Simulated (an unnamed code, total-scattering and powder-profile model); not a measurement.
# The PDF of Al3AgP

Space group Pm-3m (no. 221), a = 4.6582 Å.

```
site  atom    x    y    z
  1a    Ag    0    0    0
  1b     P  1/2  1/2  1/2
  3c    Al  1/2    0  1/2
```

A made-up structure: cell and coordinates come from a PBEsol relaxation of a made-up starting structure.

Simulated PDF in the usual small-box form: Gaussian pair peaks weighted by bi bj/⟨b⟩² (atomic numbers for X-rays), the baseline −4πρ₀r, resolution damping and a Fourier cut at Qmax. Settings: X-ray weights (bi = Z), Uiso Ag 0.0083, P 0.0095, Al 0.0118 Å², Qmax 24 Å⁻¹, Qdamp 0.06 Å⁻¹, Qbroad 0.01 Å⁻¹, δ₂ 2.5 Å², r up to 15.0 Å.

Q: Where are the maxima of G(r), and which pairs make the first ones?

| maximum (Å) | G (Å⁻²) | heaviest pairs near it |
| --- | --- | --- |
| 2.33 | 0.4 | P–Al 2.329 Å, 6 per P on average |
| 3.29 | 6.6 | Ag–Al 3.294 Å, 12 per Ag on average; Al–Al 3.294 Å, 8 per Al on average |
| 4.03 | 1.9 | Ag–P 4.034 Å, 8 per Ag on average |

Weights bi bj/⟨b⟩² an atom pair: Ag–Ag 5.41, Ag–P 1.73, Ag–Al 1.50, P–P 0.55, P–Al 0.48, Al–Al 0.41.

Maxima of clear prominence from the shortest distance on, r in Å (G in Å⁻²): 2.33 (0.4), 3.29 (6.6), 4.03 (1.9), 4.66 (2.9), 5.21 (-0.7), 5.70 (5.4), 6.59 (3.7), 7.37 (2.4), 7.71 (2.0), 8.71 (5.7), 9.90 (2.2), 10.40 (3.9), 11.42 (1.9), 11.90 (5.6), 12.73 (0.9), 13.86 (3.6), 14.35 (1.6).

r in Å, G in Å⁻²: 0.90 -0.6, 1.00 -0.6, 1.10 -0.7, 1.20 -0.7, 1.30 -0.8, 1.40 -0.9, 1.50 -0.9, 1.60 -1.0, 1.70 -1.0, 1.80 -1.1, 1.90 -1.2, 2.00 -1.2, 2.10 -1.1, 2.20 -0.5, 2.30 0.3, 2.40 0.0, 2.50 -1.0, 2.60 -1.5, 2.70 -1.6, 2.80 -1.7, 2.90 -1.7, 3.00 -1.3, 3.10 0.8, 3.20 4.6, 3.30 6.6, 3.40 4.0, 3.50 0.1, 3.60 -1.7, 3.70 -2.1, 3.80 -1.6, 3.90 0.0, 4.00 1.7, 4.10 1.3, 4.20 -0.8, 4.30 -2.1, 4.40 -1.9, 4.50 -0.1, 4.60 2.3, 4.70 2.6, 4.80 0.2, 4.90 -1.8, 5.00 -2.0, 5.10 -1.2, 5.20 -0.7, 5.30 -1.1, 5.40 -1.5, 5.50 0.0, 5.60 3.3, 5.70 5.4, 5.80 3.5, 5.90 -0.2, 6.00 -2.6, 6.10 -3.4, 6.20 -3.5, 6.30 -3.0, 6.40 -1.1, 6.50 2.2, 6.60 3.7, 6.70 1.5, 6.80 -1.1, 6.90 -1.7, 7.00 -1.6, 7.10 -1.4, 7.20 -0.2, 7.30 1.8, 7.40 2.3, 7.50 1.2, 7.60 1.1, 7.70 1.9, 7.80 1.2, 7.90 -0.3, 8.00 -0.4, 8.10 -0.5, 8.20 -1.6, 8.30 -2.5, 8.40 -2.2, 8.50 -0.3, 8.60 3.3, 8.70 5.7, 8.80 3.8, 8.90 -0.4, 9.00 -3.3, 9.10 -4.0, 9.20 -3.2, 9.30 -2.3, 9.40 -2.2, 9.50 -2.2, 9.60 -1.6, 9.70 -0.3, 9.80 1.4, 9.90 2.2, 10.00 1.7, 10.10 1.1, 10.20 1.3, 10.30 2.7, 10.40 3.9, 10.50 2.5, 10.60 -0.3, 10.70 -1.6, 10.80 -1.4, 10.90 -1.2, 11.00 -2.0, 11.10 -3.2, 11.20 -2.9, 11.30 -0.3, 11.40 1.9, 11.50 1.1, 11.60 -0.5, 11.70 0.7, 11.80 4.0

Partial contributions at the maxima (each with its share of the baseline):

| r (Å) | Ag-Ag | Ag-P | Ag-Al | P-P | P-Al | Al-Al |
| --- | --- | --- | --- | --- | --- | --- |
| 2.30 | -0.3 | -0.2 | -0.5 | 0.0 | 1.6 | -0.2 |
| 3.30 | -0.4 | -0.3 | 6.1 | 0.0 | -0.2 | 1.4 |
| 4.00 | -0.5 | 3.8 | -0.9 | -0.1 | -0.3 | -0.4 |
| 4.70 | 3.5 | -0.4 | -1.0 | 0.3 | -0.3 | 0.4 |
| 5.20 | -0.7 | -0.4 | -1.1 | -0.1 | 2.0 | -0.5 |
| 5.70 | -0.7 | -0.5 | 5.7 | -0.1 | -0.4 | 1.3 |
| 6.60 | 4.9 | -0.5 | -1.4 | 0.5 | -0.4 | 0.5 |
| 7.40 | -0.9 | -0.3 | 3.4 | -0.1 | -0.4 | 0.6 |
| 7.70 | -0.9 | 5.2 | -1.3 | -0.1 | -0.5 | -0.5 |
| 8.70 | -1.0 | -0.7 | 6.5 | -0.1 | -0.4 | 1.4 |
| 9.90 | -1.1 | 0.0 | 3.3 | -0.1 | -0.3 | 0.5 |
| 10.40 | 5.2 | 0.0 | -1.9 | 0.5 | -0.3 | 0.4 |

The run (unnamed code, cell relaxation, PBEsol, Al3AgP, 5 atoms, k-mesh 6×6×6, cutoff 420 eV) took 5 s on 4 threads of Arm Neoverse V1, shared host.

[Logs are printed without paths, hosts, clocks, repeated set-up lines and the standing remarks that a program may print on its own settings, such as how far it seeks lower states.]

[A formula made up here can match a known compound.]
